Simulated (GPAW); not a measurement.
# Li/Pd(110): work function by functional and basis

Wanted: work functions and dipole of Li/Pd(110), with the cost of each level.

Method: GPAW, PAW setups; slab in vacuum, relaxation, in the first sound run; inputs show where later runs differ, in GPAW 26.7.0.

## (1) The structure

The cell holds 6 atoms: 5 Pd and 1 Li. Its edges and angles: a = 3.890 Å, b = 2.751 Å, c = 23.520 Å, α = 90.0°, β = 90.0°, γ = 90.0°. Vacuum lies along c.

## (2) Relaxation

The atoms are relaxed first, since the surface dipole, and with it the work function, follows the positions of the outer layers. The lowest 3 atoms are held at bulk positions and keep their forces.

The input, run.py:

```python
import json
import numpy as np
from ase import Atoms
from ase.constraints import FixAtoms
from ase.optimize import BFGS
from gpaw import GPAW, PW

slab = Atoms(
    ['Pd', 'Pd', 'Pd', 'Pd', 'Pd', 'Li'],
    positions=[
        [0.00000, 0.00000, 8.00000],
        [1.94500, 1.37532, 9.37532],
        [0.00000, 0.00000, 10.75065],
        [1.94500, 1.37532, 12.12597],
        [0.00000, 0.00000, 13.50129],
        [1.94500, 0.00000, 15.52035]],
    cell=[[3.89, 0.0, 0.0], [0.0, 2.75065, 0.0], [0.0, 0.0, 23.52035]],
    pbc=[True, True, False])

slab.calc = GPAW(mode=PW(400), xc='PBE', kpts={'size': (8, 11, 1), 'gamma': True},
                 occupations={'name': 'fermi-dirac', 'width': 0.1}, nbands='300%',
                 convergence={'density': 1e-05}, maxiter=200,
                 poissonsolver={'dipolelayer': 'xy'},
                 symmetry={'tolerance': 1e-3, 'extra_ids': [1, 1, 1, 0, 0, 0]}, txt='slab.txt')
result = {}
slab.set_constraint(FixAtoms([0, 1, 2]))
path = []
opt = BFGS(slab, maxstep=0.2)
opt.attach(lambda: path.append((slab.get_potential_energy(), slab.positions.tolist(), slab.get_forces().tolist())))
result['relaxed'] = bool(opt.run(fmax=0.03, steps=40))
result['path'] = path
energy = slab.get_potential_energy()
fermi = slab.calc.get_fermi_level()
v = slab.calc.get_electrostatic_potential().mean((0, 1)) - fermi
n = slab.calc.get_pseudo_density().mean((0, 1))
L = slab.cell[2, 2]
z = np.arange(len(v)) * L / len(v)
low, high = slab.positions[:, 2].min(), slab.positions[:, 2].max()
below, above = np.interp([low - 5.8, high + 5.8], z, v)
slopes = [np.interp(x, z, np.gradient(v, z)) for x in (low - 5.8, high + 5.8)]
eps = np.array([[slab.calc.get_eigenvalues(k, s) for k in range(len(slab.calc.get_ibz_k_points()))]
                for s in range(slab.calc.get_number_of_spins())]) - fermi
top, bottom = eps[eps < 0].max(), eps[eps > 0].min()
dipole = slab.get_dipole_moment()[2]
print(f'energy {energy:.4f} eV, Fermi level {fermi:.4f} eV, dipole {dipole:.5f} e A')
print(f'potential 5.8 A off the faces, from the Fermi level: lower {below:.4f} eV, upper {above:.4f} eV')
print(f'slope of the potential there: lower {slopes[0]:.5f}, upper {slopes[1]:.5f} eV/A')
print(f'nearest levels on the mesh: {top:.4f} and {bottom:.4f} eV')
print('magnetic moment', round(slab.get_magnetic_moment(), 3))
result.update(energy=energy, fermi=fermi, dipole=dipole, below=below, above=above, slopes=slopes, edges=[top, bottom],
              z=z.tolist(), v=v.tolist(), n=n.tolist(), positions=slab.positions.tolist(),
              forces=slab.get_forces(apply_constraint=False).tolist(), moments=slab.get_magnetic_moments().tolist())
json.dump(result, open('result.json', 'w'))
```

Launch:

```
$ OMP_NUM_THREADS=1 OPENBLAS_NUM_THREADS=1 python run.py
```

What it wrote:

```text
Step          Energy          fmax
BFGS:    0      -19.712901        0.821404
BFGS:    1      -19.737320        0.812498
BFGS:    2      -19.989661        0.491636
BFGS:    3      -20.010018        0.256831
BFGS:    4      -20.012257        0.274644
BFGS:    5      -20.030922        0.324902
BFGS:    6      -20.054144        0.308880
BFGS:    7      -20.071045        0.189833
BFGS:    8      -20.080468        0.053321
BFGS:    9      -20.080652        0.045294
BFGS:   10      -20.080720        0.036662
BFGS:   11      -20.080857        0.014962
energy -19.9237 eV, Fermi level 0.3527 eV, dipole 0.11794 e A
potential 5.8 A off the faces, from the Fermi level: lower 4.8643 eV, upper 2.8682 eV
slope of the potential there: lower -0.00005, upper 0.00042 eV/A
nearest levels on the mesh: -0.0027 and 0.0004 eV
magnetic moment 0.0
```

Wall time 2.4 h (1 thread of Arm Neoverse V1, shared host); peak memory 0.49 GiB.

Step by step:

```csv
step,energy less that of the first step (eV),largest force (eV/Å)
1,0.0000,0.8214
2,-0.0246,0.8125
3,-0.2800,0.4916
4,-0.3021,0.2568
5,-0.3042,0.2746
6,-0.3224,0.3249
7,-0.3452,0.3089
8,-0.3626,0.1898
9,-0.3732,0.0533
10,-0.3734,0.0453
11,-0.3734,0.0367
12,-0.3736,0.0150
```

The atoms that moved most (Å):

| atom | dx | dy | dz | length |
| --- | --- | --- | --- | --- |
| Li6 | 0.000 | 0.000 | -0.564 | 0.564 |
| Pd4 | 0.000 | 0.000 | 0.134 | 0.134 |
| Pd5 | 0.000 | 0.000 | 0.058 | 0.058 |

Final coordinates:

```xyz
6
Lattice="3.8900 0.0000 0.0000 0.0000 2.7506 0.0000 0.0000 0.0000 23.5203" Properties=species:S:1:pos:R:3
Pd    0.0000    0.0000    8.0000
Pd    1.9450    1.3753    9.3753
Pd    0.0000    0.0000   10.7507
Pd    1.9450    1.3753   12.2598
Pd    0.0000    0.0000   13.5591
Li    1.9450    0.0000   14.9562
```

This step gave:

* dipole along the normal: 0.1179 e·Å
* levels nearest the Fermi level on the mesh: -0.002746, 4.25e-4 eV from the Fermi level
* upper work function: 2.868 eV
* lower work function: 4.864 eV

The electrostatic potential energy of an electron (without an applied field's), less the Fermi level, planar mean oscillates, so the rows of the table below give means over windows of 1.42 Å about each position, cut where the curve ends. Its maxima inside the range that stand out by 2 % of the span (Å: eV): 2.4: 4.86, 8.7: -5.54, 10.1: -5.83, 11.6: -4.01, 12.9: -6.93, 14.6: -1.06. Its minima: 8.0: -12.5, 9.3: -13.2, 10.7: -13.0, 12.3: -13.3, 13.5: -13.2, 14.9: -1.52.

Table of electrostatic potential energy of an electron (without an applied field's), less the Fermi level, planar mean by z; means over each step:

z (Å), electrostatic potential energy of an electron (without an applied field's), less the Fermi level, planar mean (eV) and a bar from the least value:
```
     0.71        4.7 ##############################
     2.13        4.9 ##############################
     3.55        4.9 ##############################
     4.97        4.8 ##############################
     6.39        4.1 ############################
     7.81       -7.1 #####
     9.23       -9.3 
    10.65       -9.1 
    12.07       -8.9 #
    13.49       -9.2 
    14.91       -1.0 #################
    16.33        2.1 ########################
    17.75        2.8 ##########################
    19.17        2.9 ##########################
    20.59        2.9 ##########################
    22.01        2.9 ##########################
```

The pseudo valence density, planar mean by z:

```
z (Å)  pseudo valence density, planar mean (e/Å³)
 0.00                                           0
 0.63                                           0
 1.26                                           0
 1.89                                           0
 2.52                                           0
 3.15                                      4.0e-6
 3.78                                      1.9e-5
 4.41                                      9.5e-5
 5.04                                      4.7e-4
 5.67                                     0.00243
 6.30                                      0.0132
 6.93                                      0.0855
 7.56                                       0.649
 8.19                                        1.45
 8.82                                       0.617
 9.45                                        1.71
10.08                                       0.552
10.71                                        1.75
11.34                                       0.520
11.97                                        1.14
12.60                                        1.04
13.23                                        1.08
13.86                                        1.07
14.49                                       0.186
15.12                                      0.0503
15.75                                      0.0244
16.38                                     0.00931
17.01                                     0.00338
17.64                                     0.00112
18.27                                      3.6e-4
18.90                                      1.1e-4
19.53                                      3.5e-5
20.16                                      1.1e-5
20.79                                      3.2e-6
21.42                                           0
22.05                                           0
22.68                                           0
23.31                                           0
```

The relaxation lowered the energy of the cell by 0.374 eV (energies extrapolated to zero smearing; the optimiser's log prints free energies). The largest force left on a free atom is 0.015 eV/Å.

## (3) Plane waves, PBE

With the geometry fixed, the planar mean of the potential gives the vacuum level on each side.

This step: GPAW, PAW setups; slab in vacuum (GPAW 26.7.0).

run.py: that of step 2 with these lines changed.

```diff
@@ -3,4 +3,2 @@
 from ase import Atoms
-from ase.constraints import FixAtoms
-from ase.optimize import BFGS
 from gpaw import GPAW, PW
@@ -13,5 +11,5 @@
         [0.00000, 0.00000, 10.75065],
-        [1.94500, 1.37532, 12.12597],
-        [0.00000, 0.00000, 13.50129],
-        [1.94500, 0.00000, 15.52035]],
+        [1.94500, 1.37532, 12.25982],
+        [0.00000, 0.00000, 13.55911],
+        [1.94500, 0.00000, 14.95620]],
     cell=[[3.89, 0.0, 0.0], [0.0, 2.75065, 0.0], [0.0, 0.0, 23.52035]],
@@ -23,10 +21,4 @@
                  poissonsolver={'dipolelayer': 'xy'},
-                 symmetry={'tolerance': 1e-3, 'extra_ids': [1, 1, 1, 0, 0, 0]}, txt='slab.txt')
+                 symmetry={'tolerance': 1e-3}, txt='slab.txt')
 result = {}
-slab.set_constraint(FixAtoms([0, 1, 2]))
-path = []
-opt = BFGS(slab, maxstep=0.2)
-opt.attach(lambda: path.append((slab.get_potential_energy(), slab.positions.tolist(), slab.get_forces().tolist())))
-result['relaxed'] = bool(opt.run(fmax=0.03, steps=40))
-result['path'] = path
 energy = slab.get_potential_energy()
```

What it wrote:

```text
energy -19.9237 eV, Fermi level 0.3527 eV, dipole 0.11806 e A
potential 5.8 A off the faces, from the Fermi level: lower 4.8643 eV, upper 2.8682 eV
slope of the potential there: lower -0.00003, upper 0.00044 eV/A
nearest levels on the mesh: -0.0028 and 0.0004 eV
magnetic moment 0.0
```

Elapsed: 14 min, on 1 thread; peak memory 0.48 GiB.

Numbers from this step:

```
dipole along the normal                    : 0.1181 e·Å
levels nearest the Fermi level on the mesh : -0.002751, 4.18e-4 eV from the Fermi level
```

The electrostatic potential energy of an electron (without an applied field's), less the Fermi level, planar mean oscillates, so the rows of the table below give means over windows of 1.42 Å about each position, cut where the curve ends. Its maxima inside the range that stand out by 2 % of the span (Å: eV): 2.4: 4.86, 8.7: -5.54, 10.1: -5.83, 11.6: -4.01, 12.9: -6.93, 14.6: -1.06. Its minima: 8.0: -12.5, 9.3: -13.2, 10.7: -13.0, 12.3: -13.3, 13.5: -13.2, 14.9: -1.52.

The electrostatic potential energy of an electron (without an applied field's), less the Fermi level, planar mean by z; means over each step:

```csv
z (Å),"electrostatic potential energy of an electron (without an applied field's), less the Fermi level, planar mean (eV)"
0.71,4.73
2.13,4.86
3.55,4.86
4.97,4.85
6.39,4.10
7.81,-7.07
9.23,-9.25
10.65,-9.07
12.07,-8.85
13.49,-9.17
14.91,-1.05
16.33,2.06
17.75,2.80
19.17,2.86
20.59,2.87
22.01,2.87
```

The pseudo valence density, planar mean oscillates, so the rows of the table below give means over windows of 1.47 Å about each position, cut where the curve ends. Its maxima inside the range that stand out by 2 % of the span (Å: e/Å³): 8.0: 1.73, 9.5: 1.71, 10.7: 1.75, 12.2: 1.70, 13.7: 1.67. Its minima: 8.6: 0.577, 10.1: 0.552, 11.6: 0.460, 12.8: 0.661.

Pseudo valence density, planar mean against z; means over each step:

| z (Å) | pseudo valence density, planar mean (e/Å³) |
| --- | --- |
| 3.68 | 2.6e-5 |
| 5.15 | 0.00110 |
| 6.62 | 0.0706 |
| 8.09 | 1.00 |
| 9.55 | 1.06 |
| 11.03 | 1.01 |
| 12.50 | 1.10 |
| 13.97 | 0.857 |
| 15.44 | 0.0430 |
| 16.91 | 0.00502 |
| 18.38 | 4.0e-4 |
| 19.85 | 2.6e-5 |

Force by atom:

| atom | x (eV/Å) | y (eV/Å) | z (eV/Å) | size |
| --- | --- | --- | --- | --- |
| Pd1 | 0.000 | 0.000 | 0.050 | 0.050 |
| Pd2 | 0.000 | 0.000 | -0.310 | 0.310 |
| Pd3 | 0.000 | 0.000 | 0.269 | 0.269 |
| Pd4 | 0.000 | 0.000 | 0.009 | 0.009 |
| Pd5 | 0.000 | 0.000 | -0.015 | 0.015 |
| Li6 | 0.000 | 0.000 | -0.003 | 0.003 |

The potential is flat to 4.4e-4 eV/Å where it is read, so the vacuum is wide enough.

## (4) Self-consistent run: xc = "vdW-DF2"

The same geometry under vdW-DF2, to see how far the functional moves the levels against the vacuum (the van der Waals functionals take revPBE setups).

run.py: that of step 3 with these lines changed.

```diff
@@ -17,3 +17,3 @@
 
-slab.calc = GPAW(mode=PW(400), xc='PBE', kpts={'size': (8, 11, 1), 'gamma': True},
+slab.calc = GPAW(mode=PW(400), xc='vdW-DF2', kpts={'size': (8, 11, 1), 'gamma': True},
                  occupations={'name': 'fermi-dirac', 'width': 0.1}, nbands='300%',
```

What it wrote:

```text
energy -474.8070 eV, Fermi level 0.1906 eV, dipole 0.13018 e A
potential 5.8 A off the faces, from the Fermi level: lower 5.3126 eV, upper 3.1112 eV
slope of the potential there: lower -0.00016, upper 0.00112 eV/A
nearest levels on the mesh: -0.0054 and 0.0078 eV
magnetic moment 0.0
```

Wall time 21 min (1 thread); peak memory 0.62 GiB.

Numbers from this step:

```yaml
dipole_along_the_normal: 0.1302 e·Å
levels_nearest_the_fermi_level_on_the_mesh: -0.005383, 0.007825 eV from the Fermi level
upper_work_function: 3.111 eV
lower_work_function: 5.313 eV
```

The electrostatic potential energy of an electron (without an applied field's), less the Fermi level, planar mean oscillates, so the rows of the table below give means over windows of 1.42 Å about each position, cut where the curve ends. Its maxima inside the range that stand out by 2 % of the span (Å: eV): 2.0: 5.31, 8.7: -5.69, 10.1: -5.99, 11.6: -4.20, 12.9: -7.08, 14.6: -1.15. Its minima: 8.0: -12.5, 9.3: -13.3, 10.7: -13.2, 12.3: -13.4, 13.5: -13.2, 14.9: -1.59.

Table of electrostatic potential energy of an electron (without an applied field's), less the Fermi level, planar mean by z; means over each step:

z (Å), electrostatic potential energy of an electron (without an applied field's), less the Fermi level, planar mean (eV) and a bar from the least value:
```
     0.71        5.2 ##############################
     2.13        5.3 ##############################
     3.55        5.3 ##############################
     4.97        5.3 ##############################
     6.39        4.4 ############################
     7.81       -7.0 #####
     9.23       -9.4 
    10.65       -9.2 
    12.07       -9.0 #
    13.49       -9.3 
    14.91       -1.1 #################
    16.33        2.2 ########################
    17.75        3.0 #########################
    19.17        3.1 #########################
    20.59        3.1 ##########################
    22.01        3.1 ##########################
```

Table of pseudo valence density, planar mean by z:

| z (Å) | pseudo valence density, planar mean (e/Å³) |
| --- | --- |
| 0.00 | 0 |
| 0.63 | 0 |
| 1.26 | 0 |
| 1.89 | 0 |
| 2.52 | 1.9e-6 |
| 3.15 | 6.2e-6 |
| 3.78 | 2.8e-5 |
| 4.41 | 1.3e-4 |
| 5.04 | 6.3e-4 |
| 5.67 | 0.00293 |
| 6.30 | 0.0144 |
| 6.93 | 0.0858 |
| 7.56 | 0.648 |
| 8.19 | 1.45 |
| 8.82 | 0.615 |
| 9.45 | 1.72 |
| 10.08 | 0.552 |
| 10.71 | 1.75 |
| 11.34 | 0.519 |
| 11.97 | 1.14 |
| 12.60 | 1.04 |
| 13.23 | 1.08 |
| 13.86 | 1.07 |
| 14.49 | 0.185 |
| 15.12 | 0.0499 |
| 15.75 | 0.0243 |
| 16.38 | 0.00954 |
| 17.01 | 0.00375 |
| 17.64 | 0.00141 |
| 18.27 | 5.1e-4 |
| 18.90 | 1.8e-4 |
| 19.53 | 6.1e-5 |
| 20.16 | 2.1e-5 |
| 20.79 | 7.4e-6 |
| 21.42 | 3.1e-6 |
| 22.05 | 0 |
| 22.68 | 0 |
| 23.31 | 0 |

Force by atom:

```csv
atom,x (eV/Å),y (eV/Å),z (eV/Å),size
Pd1,0.00,0.00,-1.14,1.14
Pd2,0.00,0.00,-0.61,0.61
Pd3,0.00,0.00,0.38,0.38
Pd4,0.00,0.00,0.10,0.10
Pd5,0.00,0.00,1.23,1.23
Li6,0.00,0.00,0.04,0.04
```

The upper face's work function is 3.111 eV, against 2.868 eV in the first plane-wave PBE run at this geometry.

## (5) Self-consistent run: xc = "LDA"

The same geometry under LDA, to see how far the functional moves the levels against the vacuum.

run.py: that of step 4 with these lines changed.

```diff
@@ -17,3 +17,3 @@
 
-slab.calc = GPAW(mode=PW(400), xc='vdW-DF2', kpts={'size': (8, 11, 1), 'gamma': True},
+slab.calc = GPAW(mode=PW(400), xc='LDA', kpts={'size': (8, 11, 1), 'gamma': True},
                  occupations={'name': 'fermi-dirac', 'width': 0.1}, nbands='300%',
```

What it wrote:

```text
energy -26.0437 eV, Fermi level 0.0683 eV, dipole 0.13335 e A
potential 5.8 A off the faces, from the Fermi level: lower 5.2620 eV, upper 3.0075 eV
slope of the potential there: lower -0.00006, upper 0.00039 eV/A
nearest levels on the mesh: -0.0027 and 0.0031 eV
magnetic moment 0.0
```

Run time: 14 min. Hardware: 1 thread; peak memory 0.48 GiB.

This step gave:

* dipole along the normal: 0.1333 e·Å
* levels nearest the Fermi level on the mesh: -0.002661, 0.003117 eV from the Fermi level
* upper work function: 3.007 eV
* lower work function: 5.262 eV

The electrostatic potential energy of an electron (without an applied field's), less the Fermi level, planar mean oscillates, so the rows of the table below give means over windows of 1.42 Å about each position, cut where the curve ends. Its maxima inside the range that stand out by 2 % of the span (Å: eV): 2.4: 5.26, 8.7: -5.18, 10.1: -5.47, 11.6: -3.63, 12.9: -6.57, 14.6: -0.749. Its minima: 8.0: -12.2, 9.3: -12.9, 10.7: -12.7, 12.3: -13.0, 13.5: -12.9, 14.9: -1.24.

Electrostatic potential energy of an electron (without an applied field's), less the Fermi level, planar mean against z; means over each step:

```csv
z (Å),"electrostatic potential energy of an electron (without an applied field's), less the Fermi level, planar mean (eV)"
0.71,5.11
2.13,5.26
3.55,5.26
4.97,5.25
6.39,4.51
7.81,-6.74
9.23,-8.92
10.65,-8.74
12.07,-8.51
13.49,-8.86
14.91,-0.777
16.33,2.22
17.75,2.94
19.17,3.00
20.59,3.01
22.01,3.01
```

The upper face's work function is 3.007 eV, against 2.868 eV in the first plane-wave PBE run at this geometry.

## (6) Self-consistent run: xc = "RPBE"

The same geometry under RPBE, to see how far the functional moves the levels against the vacuum.

run.py: that of step 5 with these lines changed.

```diff
@@ -17,3 +17,3 @@
 
-slab.calc = GPAW(mode=PW(400), xc='LDA', kpts={'size': (8, 11, 1), 'gamma': True},
+slab.calc = GPAW(mode=PW(400), xc='RPBE', kpts={'size': (8, 11, 1), 'gamma': True},
                  occupations={'name': 'fermi-dirac', 'width': 0.1}, nbands='300%',
```

What it wrote:

```text
energy -16.8705 eV, Fermi level 0.4782 eV, dipole 0.11256 e A
potential 5.8 A off the faces, from the Fermi level: lower 4.6798 eV, upper 2.7767 eV
slope of the potential there: lower -0.00007, upper 0.00052 eV/A
nearest levels on the mesh: -0.0018 and 0.0042 eV
magnetic moment 0.0
```

Elapsed: 16 min, on 1 thread; peak memory 0.48 GiB.

This step gave:

- dipole along the normal: 0.1126 e·Å
- levels nearest the Fermi level on the mesh: -0.001771, 0.004200 eV from the Fermi level
- upper work function: 2.777 eV
- lower work function: 4.680 eV

The electrostatic potential energy of an electron (without an applied field's), less the Fermi level, planar mean oscillates, so the rows of the table below give means over windows of 1.42 Å about each position, cut where the curve ends. Its maxima inside the range that stand out by 2 % of the span (Å: eV): 2.4: 4.68, 8.7: -5.65, 10.1: -5.94, 11.6: -4.12, 12.9: -7.03, 14.6: -1.19. Its minima: 8.0: -12.6, 9.3: -13.3, 10.7: -13.1, 12.3: -13.4, 13.5: -13.2, 14.9: -1.64.

The electrostatic potential energy of an electron (without an applied field's), less the Fermi level, planar mean by z; means over each step:

```csv
z (Å),"electrostatic potential energy of an electron (without an applied field's), less the Fermi level, planar mean (eV)"
0.71,4.55
2.13,4.68
3.55,4.68
4.97,4.66
6.39,3.91
7.81,-7.19
9.23,-9.35
10.65,-9.16
12.07,-8.95
13.49,-9.27
14.91,-1.17
16.33,1.96
17.75,2.71
19.17,2.77
20.59,2.78
22.01,2.78
```

The upper face's work function is 2.777 eV, against 2.868 eV in the first plane-wave PBE run at this geometry.

(Continued in part 2 of 2.)

[Logs are printed without paths, hosts, clocks, repeated set-up lines and the standing remarks that a program may print on its own settings, such as how far it seeks lower states.]

[Hosts, paths, dates, database ids (printed as entryN), source tags and the programs' standing remarks are cut or masked in the printed files.]
